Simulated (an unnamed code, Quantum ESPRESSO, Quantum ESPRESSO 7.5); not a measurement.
# Work function of Os(0001), 4 layers, one monolayer of O on fcc sites

Aim: the work function of each face of Os(0001), 4 layers, one monolayer of O on fcc sites, and how it moves with functional, pseudopotentials and boundary condition.

Method: plane-wave DFT, PBE, GBRV ultrasoft pseudopotentials (geometry and cross-check by the unnamed code with PAW datasets; geometry under PBE), in Quantum ESPRESSO 7.5.

Report form: the programs' logs are mostly left out.

**1. The structure**

The cell holds 5 atoms: 4 Os and 1 O. Its edges and angles: a = 2.740 Å, b = 2.740 Å, c = 25.490 Å, α = 90.0°, β = 90.0°, γ = 60.0°. It derives from Os. Vacuum lies along c.

This run has no spin polarisation, although Os can carry a moment. A spin-polarised state was not tried and may lie lower.

**2. Geometry from the unnamed code**

The geometry comes first, from a plane-wave PAW code, so that the later runs on this slab share one structure.

Contents of input.yaml:

```yaml
crystal:
  lattice:
    - [2.74, 0.0, 0.0]
    - [1.37, 2.3729096064, 0.0]
    - [0.0, 0.0, 25.48969]
  atoms:
    - { symbol: Os, position: [0.6666666667, 0.6666666667, 0.3256218495] }
    - { symbol: Os, position: [0.0, 0.0, 0.4104887113] }
    - { symbol: Os, position: [0.6666666667, 0.6666666667, 0.4953555732] }
    - { symbol: Os, position: [0.0, 0.0, 0.580222435] }
    - { symbol: O, position: [0.3333333333, 0.3333333333, 0.6344055445] }
kpoints:
  mp_grid: { grid: [12, 12, 1] }
hamiltonian:
  xc: pbe
scf:
  occupations: { method: fermi_dirac, width: 0.1 }
  convergence: { dr2_threshold: 1.0e-08 }
efield:
  axis: 3
  dipole_correction: true
  ramp_position: 0.97
  ramp_width: 0.04
relax:
  f_tol: 0.01
  constraints: [{ sites: [0, 1] }]
output:
  write_potential: true
  write_density: true
  volumetric_format: npy
```

Started as:

```
dft run input.yaml --threads 4 --pin off --max-ram 8192MiB --backend cpu --events-out ev --progress --plain --runs-dir out
```

It took 16 s on 4 threads of Arm Neoverse V2, shared host; peak memory 0.48 GiB; 61 s of CPU time.

Step by step:

```
step  energy less that of the first step (eV)  largest force component (eV/Å)
   1                                   0.0000                          2.7917
   2                                  -0.1436                          0.6563
   3                                  -0.1606                          0.4885
   4                                  -0.1691                          0.0107
   5                                  -0.1691                          0.0199
   6                                  -0.1691                          0.0002
```

Relaxation step 5 was tried and not accepted.

The atoms that moved most (Å):

```
atom     dx     dy      dz  length
 Os4  0.000  0.000   0.125   0.125
  O5  0.000  0.000   0.014   0.014
 Os3  0.000  0.000  -0.014   0.014
```

Final coordinates:

```cif
data_structure
_symmetry_space_group_name_H-M 'P 1'
_symmetry_Int_Tables_number 1
_cell_length_a 2.7400
_cell_length_b 2.7400
_cell_length_c 25.4897
_cell_angle_alpha 90.000
_cell_angle_beta 90.000
_cell_angle_gamma 60.000
_cell_volume 165.73
loop_
_atom_site_label
_atom_site_type_symbol
_atom_site_fract_x
_atom_site_fract_y
_atom_site_fract_z
_atom_site_occupancy
Os1 Os 0.66667 0.66667 0.32562 1
Os2 Os 0.00000 0.00000 0.41049 1
Os3 Os 0.66667 0.66667 0.49481 1
Os4 Os 0.00000 0.00000 0.58514 1
O5 O 0.33333 0.33333 0.63497 1
```

The relaxation lowers the energy by 34 meV an atom. Held were the atoms numbered 1 and 2; the forces quoted are those on the free ones.

This step gave:

```
free energy                     : -46102.6965 eV
energy at zero smearing         : -46102.6504 eV
smearing term TS                : 0.09220 eV
Fermi energy                    : 5.545 eV
symmetry operations             : 6
work function of the upper face : 6.294 eV
work function of the lower face : 5.468 eV
dipole along the normal         : -0.02968 e·Å
```

**3. Self-consistent run**

The two faces differ, so the slab has a dipole. tefield with eamp = 0 and dipfield cancel the false field of the periodic images; the ramp (emaxpos, eopreg) must lie in the vacuum. pw.x drops all symmetry for this, which costs k-points.

Level of this step: plane-wave DFT, PBE, GBRV ultrasoft pseudopotentials (Quantum ESPRESSO 7.5).

Contents of scf.in:

```
&control
  prefix = 'scf'
  outdir = './out'
  pseudo_dir = './pseudo'
  calculation = 'scf'
  tprnfor = .true.
  tefield = .true.
  dipfield = .true.
/
&system
  ibrav = 0
  nat = 5
  ntyp = 2
  ecutwfc = 40
  ecutrho = 200
  occupations = 'smearing'
  smearing = 'mv'
  degauss = 0.02
  edir = 3
  emaxpos = 0.97
  eopreg = 0.04
  eamp = 0.0
/
&electrons
  conv_thr = 1e-07
  mixing_beta = 0.4
  electron_maxstep = 120
  mixing_mode = 'local-TF'
/
ATOMIC_SPECIES
  Os  190.2300  os_pbe_v1.2.uspp.F.UPF
  O   15.9990  o_pbe_v1.2.uspp.F.UPF
CELL_PARAMETERS angstrom
  2.74000000001769 0.00000000000000 0.00000000000000
  1.37000000000884 2.37290960638468 0.00000000000000
  0.00000000000000 0.00000000000000 25.48969000000000
ATOMIC_POSITIONS crystal
  Os  0.666666666667 0.666666666667 0.325621849500
  Os  -0.000000000000 -0.000000000000 0.410488711300
  Os  0.666666666667 0.666666666667 0.494808591534
  Os  -0.000000000000 -0.000000000000 0.585138688730
  O   0.333333333333 0.333333333333 0.634974045330
K_POINTS automatic
  12 12 1 0 0 0
```

Started as:

```
OMP_NUM_THREADS=1 mpirun -n 4 pw.x -nk 4 -in scf.in > scf.out
```

Numbers from this step:

| Quantity | Value |
| --- | --- |
| free energy | -11244.2001 eV |
| Fermi energy | 5.652 eV |
| dipole along the normal | -0.03094 e·Å |

The run needed 32 iterations to bring the estimated error under 1e-07 Ry; the largest force on any atom, held or free, is 0.93 eV/Å.

**4. Electrostatic potential**

The vacuum level is read from the electrostatic potential (plot_num = 11), averaged over planes.

Contents of pot.in:

```
&inputpp
  prefix = 'scf'
  outdir = './out'
  filplot = 'pot.dat'
  plot_num = 11
/
```

Started as:

```
OMP_NUM_THREADS=1 mpirun -n 4 pp.x -in pot.in > pot.out
```

This step gave:

* work function of the upper face: 6.338 eV
* slope of the potential above: 4.25e-5 eV/Å
* upper vacuum line continued to the top atoms, over the Fermi level: 6.338 eV
* work function of the lower face: 5.477 eV
* slope of the potential below: -1.48e-4 eV/Å
* lower vacuum line continued to the bottom atoms, over the Fermi level: 5.476 eV

The potential energy, planar mean oscillates, so the rows of the table below give means over windows of 1.13 Å about each position, cut where the curve ends. Its maxima inside the range that stand out by 2 % of the span (Å: eV): 8.3: -10.6, 9.4: -2.74, 10.4: -11.2, 11.6: -3.04, 12.6: -11.0, 13.7: -1.66, 15.0: -12.0, 15.7: -9.69, 20.6: 6.34. Its minima: 7.9: -13.6, 8.7: -14.0, 10.1: -14.4, 10.9: -14.5, 12.2: -14.2, 13.0: -14.2, 14.5: -15.0, 15.3: -15.7, 16.1: -10.9.

Electrostatic potential energy of an electron, with the sawtooth; zero at the Fermi level. Potential energy, planar mean against z; means over each step:

```
z (Å)  potential energy, planar mean (eV)
 0.56                                5.50
 1.69                                5.48
 2.82                                5.48
 3.95                                5.48
 5.08                                5.45
 6.21                                4.96
 7.34                               -3.24
 8.47                               -11.9
 9.60                               -7.60
10.73                               -11.8
11.86                               -8.32
12.99                               -10.7
14.12                               -7.65
15.25                               -13.1
16.38                               -4.77
17.52                                5.94
18.64                                6.33
19.77                                6.34
20.90                                6.34
22.04                                6.34
23.16                                6.34
24.29                                6.33
```

Electrostatic potential energy in the ca plane at fractional y = 0.667, with atoms of Os within 0.2 Å of it. With pseudopotentials it is smooth inside the atoms' cores, unlike the true potential.

Ten even steps from '0' (-37 eV) to '9' (6 eV), each cell a mean:
```
40004776667740004777667899999999999999999999
13841688788604832788778899999999999999999999
07960688888607960688888899999999999999999999
21621687778612612788778899999999999999999999
52015776567751025776567889999999999999999999
87667864246876678874235789999999999999999999
88778863036887778863025789999999999999999999
76567864246876567875236789999999999999999999
```
Columns run along c (16.0 Å, from fractional 0.30 to 0.92 of the cell; values clipped at the 3rd and 97th percentile), rows up along a (2.7 Å). Atoms in or near the plane, at fractional coordinates: Os at (0.33, 0.67), Os at (0.49, 0.67).

The vacuum is flat to 0.1 meV/Å, so its level is well defined. Inside the slab the curve depends on the local part of the pseudopotentials; only the vacuum level has a meaning of its own.

**5. Planar and running averages**

A running mean over one period damps the atomic wiggles and leaves the mean of this pseudopotential's potential.

Contents of avg.in:

```
1
pot.dat
1.0
471
3
4.0879122446
```

Started as:

```
OMP_NUM_THREADS=1 average.x < avg.in > avg.out
```

The potential energy (planar mean) oscillates, so the rows of the table below give means over windows of 1.08 Å about each position, cut where the curve ends. Its maxima inside the range that stand out by 2 % of the span (Å: eV): 8.3: -10.5, 9.4: -2.71, 10.4: -11.2, 11.5: -3.04, 12.6: -10.9, 13.7: -1.59, 14.9: -12.0, 15.8: -9.58, 24.6: 6.34. Its minima: 7.9: -13.7, 8.7: -14.0, 10.1: -14.5, 10.9: -14.5, 12.2: -14.2, 13.0: -14.2, 14.6: -14.8, 15.4: -15.9, 16.1: -10.9.

Electrostatic potential energy of an electron, with the sawtooth; zero at the Fermi level; window 2.1632 Å. The potential energy by z; means over each step:

```
z (Å)  planar mean (eV)  running mean (eV)
 0.54              5.50               5.61
 1.62              5.48               5.48
 2.70              5.48               5.48
 3.78              5.48               5.47
 4.86              5.46               5.44
 5.94              5.23               4.79
 7.02              1.47             -0.790
 8.10             -11.7              -8.28
 9.18             -7.14              -9.55
10.26             -12.4              -9.94
11.34             -7.55              -9.89
12.42             -12.2              -9.77
13.50             -6.36              -8.96
14.58             -12.0              -10.3
15.66             -12.3              -10.1
16.74             0.297              -1.07
17.82              6.22               5.55
18.90              6.34               6.32
19.98              6.34               6.34
21.06              6.34               6.34
22.14              6.34               6.34
23.22              6.34               6.34
24.30              6.33               6.24
25.38              5.99               5.95
```

Where the running mean is not flat inside, average.x's window, rounded to the grid, doesn't match the spacings there.

**6. Valence density**

The density shows how far the electrons spill into the vacuum.

Contents of rho.in:

```
&inputpp
  prefix = 'scf'
  outdir = './out'
  filplot = 'rho.dat'
  plot_num = 0
/
```

Started as:

```
OMP_NUM_THREADS=1 mpirun -n 4 pp.x -in rho.in > rho.out
```

Read from the output:

```
electrons by integration : 70.00 e
```

The valence density, planar mean oscillates, so the rows of the table below give means over windows of 2.04 Å about each position, cut where the curve ends. Its maxima inside the range that stand out by 2 % of the span (Å: e/Å³): 8.0: 1.84, 8.5: 1.85, 10.3: 1.83, 10.6: 1.84, 12.3: 1.83, 12.8: 1.85, 14.7: 1.85, 15.2: 1.84, 16.1: 1.10. Its minima: 8.3: 1.76, 9.4: 0.420, 10.4: 1.76, 11.6: 0.424, 12.6: 1.76, 13.7: 0.355, 15.0: 1.78, 15.7: 0.861.

Mean over planes. Valence density, planar mean against z; means over each step:

```
z (Å)  valence density, planar mean (e/Å³)
 3.06                               9.9e-6
 5.10                              0.00201
 7.14                                0.480
 9.18                                 1.09
11.22                                 1.11
13.26                                 1.05
15.30                                 1.35
17.34                                0.182
19.38                               9.2e-5
```

Valence density in the ca plane at fractional y = 0.667, with atoms of Os within 0.2 Å of it. It is the smooth field of the valence electrons, not physical close to the nuclei.

Values in e/Å³, 5 rows by 16 columns, each cell a mean:
```
3.2 2.7 0.5 0.5 1.9 4.0 0.5 0.5 0.3 0.1 0.0 0.0 0.0 0.0 0.0 0.0
3.2 3.4 0.4 0.4 3.2 3.2 0.6 0.3 0.1 0.0 0.0 0.0 0.0 0.0 0.0 0.0
3.1 2.5 0.5 0.5 1.8 3.8 0.5 0.5 0.3 0.1 0.0 0.0 0.0 0.0 0.0 0.0
0.5 0.5 0.8 1.0 0.5 0.6 0.4 1.3 0.7 0.2 0.0 0.0 0.0 0.0 0.0 0.0
0.5 0.5 0.8 1.0 0.5 0.6 0.4 1.3 0.7 0.2 0.0 0.0 0.0 0.0 0.0 0.0
```
Columns run along c (16.0 Å, from fractional 0.30 to 0.92 of the cell), rows up along a (2.7 Å). Atoms in or near the plane, at fractional coordinates: Os at (0.33, 0.67), Os at (0.49, 0.67).

The density integrates to 70.000 electrons, as the 70 of the input ask.

**7. Projections on atomic orbitals**

Projections on atomic orbitals tell which layers and orbitals hold the states near the zero of energy.

Contents of pdos.in:

```
&projwfc
  prefix = 'scf'
  outdir = './out'
  filpdos = 'pdos'
  Emin = -2.348
  Emax = 9.652
  DeltaE = 0.1
  ngauss = 0
  degauss = 0.01
/
```

Started as:

```
OMP_NUM_THREADS=1 mpirun -n 4 projwfc.x -in pdos.in > pdos.out
```

Read from the output:

* spilling of the projection: 0.0017

Projected DOS an atom over height of the atomic layer and energy from the Fermi level. Columns are the atomic layers from the bottom up.

Values in states/eV, 22 rows by 5 columns, each cell a mean:
```
1.25 0.94 0.56 1.20 0.25
1.48 1.03 1.05 1.14 0.31
0.95 0.68 0.66 0.71 0.19
1.22 0.54 0.69 0.73 0.15
0.85 0.48 0.74 0.59 0.17
1.50 0.78 1.24 0.72 0.23
1.49 0.66 0.77 0.66 0.15
1.19 0.93 1.10 1.06 0.26
2.13 1.41 1.20 0.66 0.30
2.01 1.57 1.36 0.84 0.43
1.05 1.30 1.29 0.98 0.52
1.11 1.01 1.31 1.19 0.72
0.40 0.62 0.69 0.56 0.22
1.29 1.25 1.60 0.87 0.31
0.94 1.16 1.25 0.74 0.33
0.75 1.03 0.89 0.56 0.39
0.49 0.98 0.62 1.07 1.53
0.88 1.45 0.79 0.94 1.22
0.60 1.08 0.94 1.15 1.15
0.34 1.02 0.97 0.94 0.70
0.26 0.59 0.40 0.38 0.31
0.10 0.19 0.24 0.89 0.81
```
Columns: height of the atomic layer (Å) from 8.3 to 16.2 (not evenly spaced); rows upwards: energy from the Fermi level (eV) from -8.00 to 1.40.

The atomic orbitals miss 0.2 % of the occupied states; for empty states the projections can miss much more.

**8. Self-consistent run: open boundaries by the effective screening medium**

Open boundaries by another road: assume_isolated = 'esm' with bc1, the slab centred on z = 0.

Contents of esm.in:

```
&control
  prefix = 'esm'
  outdir = './out'
  pseudo_dir = './pseudo'
  calculation = 'scf'
  tprnfor = .true.
/
&system
  ibrav = 0
  nat = 5
  ntyp = 2
  ecutwfc = 40
  ecutrho = 200
  occupations = 'smearing'
  smearing = 'mv'
  degauss = 0.02
  assume_isolated = 'esm'
  esm_bc = 'bc1'
/
&electrons
  conv_thr = 1e-07
  mixing_beta = 0.4
  electron_maxstep = 120
  mixing_mode = 'local-TF'
/
ATOMIC_SPECIES
  Os  190.2300  os_pbe_v1.2.uspp.F.UPF
  O   15.9990  o_pbe_v1.2.uspp.F.UPF
CELL_PARAMETERS angstrom
  2.74000000001769 0.00000000000000 0.00000000000000
  1.37000000000884 2.37290960638468 0.00000000000000
  0.00000000000000 0.00000000000000 25.48969000000000
ATOMIC_POSITIONS crystal
  Os  0.666666666667 0.666666666667 -0.154676097915
  Os  -0.000000000000 -0.000000000000 -0.069809236115
  Os  0.666666666667 0.666666666667 0.014510644119
  Os  -0.000000000000 -0.000000000000 0.104840741315
  O   0.333333333333 0.333333333333 0.154676097915
K_POINTS automatic
  12 12 1 0 0 0
```

Started as:

```
OMP_NUM_THREADS=1 mpirun -n 4 pw.x -nk 4 -in esm.in > esm.out
```

Read from the output:

| Property | Result |
| --- | --- |
| free energy | -11244.2000 eV |
| Fermi energy | -5.910 eV |
| vacuum line at the lower end of the cell, over the Fermi level | 5.489 eV |
| vacuum line at the upper end of the cell, over the Fermi level | 6.330 eV |

The potential energy, planar mean oscillates, so the rows of the table below give means over windows of 1.13 Å about each position, cut where the curve ends. Its maxima inside the range that stand out by 2 % of the span (Å: eV): -4.0: -10.5, -2.8: -2.75, -1.8: -11.2, -0.7: -3.05, 0.3: -11.0, 1.5: -1.65, 2.6: -12.1, 3.5: -9.66. Its minima: -4.3: -13.5, -3.5: -14.0, -2.1: -14.4, -1.4: -14.5, 0.0: -14.1, 0.8: -14.2, 2.3: -15.0, 3.1: -15.8, 3.9: -10.9.

Electrostatic potential energy of an electron; zero at the Fermi level. Table of potential energy, planar mean by z; means over each step:

```
 z (Å)  potential energy, planar mean (eV)
-12.12                                5.49
-11.00                                5.49
 -9.87                                5.49
 -8.74                                5.49
 -7.61                                5.48
 -6.48                                5.33
 -5.35                                2.48
 -4.22                               -11.0
 -3.09                               -7.42
 -1.96                               -12.5
 -0.83                               -7.44
  0.30                               -12.7
  1.43                               -5.49
  2.56                               -13.5
  3.69                               -10.3
  4.82                                4.08
  5.95                                6.30
  7.08                                6.33
  8.21                                6.33
  9.34                                6.33
 10.47                                6.33
 11.60                                6.33
```

The vacuum levels are read from the outermost 0.7 Å of the cell on either side.

The run needed 58 iterations to bring the estimated error under 1e-07 Ry; the largest force on any atom, held or free, is 0.92 eV/Å.

The upper level is 6.330 eV against 6.338 eV from the periodic run.

**9. Ground state: PBEsol, GBRV ultrasoft**

Next, another level on the same atoms.

Level of this step: plane-wave DFT, PBEsol, GBRV ultrasoft pseudopotentials (Quantum ESPRESSO 7.5).

gbrv-pbesol.in is the input of step 8 with these lines changed:

```diff
@@ -1,3 +1,3 @@
 &control
-  prefix = 'esm'
+  prefix = 'gbrv-pbesol'
   outdir = './out'
@@ -26,4 +26,4 @@
 ATOMIC_SPECIES
-  Os  190.2300  os_pbe_v1.2.uspp.F.UPF
-  O   15.9990  o_pbe_v1.2.uspp.F.UPF
+  Os  190.2300  os_pbesol_v1.2.uspp.F.UPF
+  O   15.9990  o_pbesol_v1.2.uspp.F.UPF
 CELL_PARAMETERS angstrom
```

Started as:

```
OMP_NUM_THREADS=1 mpirun -n 4 pw.x -nk 4 -in gbrv-pbesol.in > gbrv-pbesol.out
```

Numbers from this step:

| Item | Value |
| --- | --- |
| free energy | -11242.6021 eV |
| Fermi energy | -5.992 eV |
| vacuum line at the lower end of the cell, over the Fermi level | 5.610 eV |
| vacuum line at the upper end of the cell, over the Fermi level | 6.373 eV |

The potential energy, planar mean oscillates, so the rows of the table below give means over windows of 1.13 Å about each position, cut where the curve ends. Its maxima inside the range that stand out by 2 % of the span (Å: eV): -4.0: -10.4, -2.8: -2.56, -1.8: -11.1, -0.7: -2.86, 0.3: -10.8, 1.5: -1.46, 2.6: -12.0, 3.5: -9.54. Its minima: -4.3: -13.4, -3.5: -13.8, -2.1: -14.3, -1.4: -14.3, 0.0: -14.0, 0.8: -14.1, 2.3: -14.9, 3.1: -15.6, 3.9: -10.8.

Electrostatic potential energy of an electron; zero at the Fermi level. The potential energy, planar mean by z; means over each step:

```
 z (Å)  potential energy, planar mean (eV)
-12.12                                5.61
-11.00                                5.61
 -9.87                                5.61
 -8.74                                5.61
 -7.61                                5.60
 -6.48                                5.46
 -5.35                                2.62
 -4.22                               -10.9
 -3.09                               -7.25
 -1.96                               -12.3
 -0.83                               -7.26
  0.30                               -12.5
  1.43                               -5.31
  2.56                               -13.4
  3.69                               -10.2
  4.82                                4.13
  5.95                                6.34
  7.08                                6.37
  8.21                                6.37
  9.34                                6.37
 10.47                                6.37
 11.60                                6.37
```

The upper face goes from 6.330 eV (PBE, GBRV) to 6.373 eV, a change of +0.043 eV.

(Part 1 of 2 ends here.)

[Logs are printed without paths, hosts, clocks, repeated set-up lines and the standing remarks that a program may print on its own settings, such as how far it seeks lower states.]

[Hosts, paths, dates, database ids (printed as entryN), source tags and the programs' standing remarks are cut or masked in the printed files.]

[Maps of the electrostatic potential energy from the unnamed code leave out the sawtooth potential of an applied field or a dipole correction, so their vacuum need not be flat; planar profiles and work functions include it.]
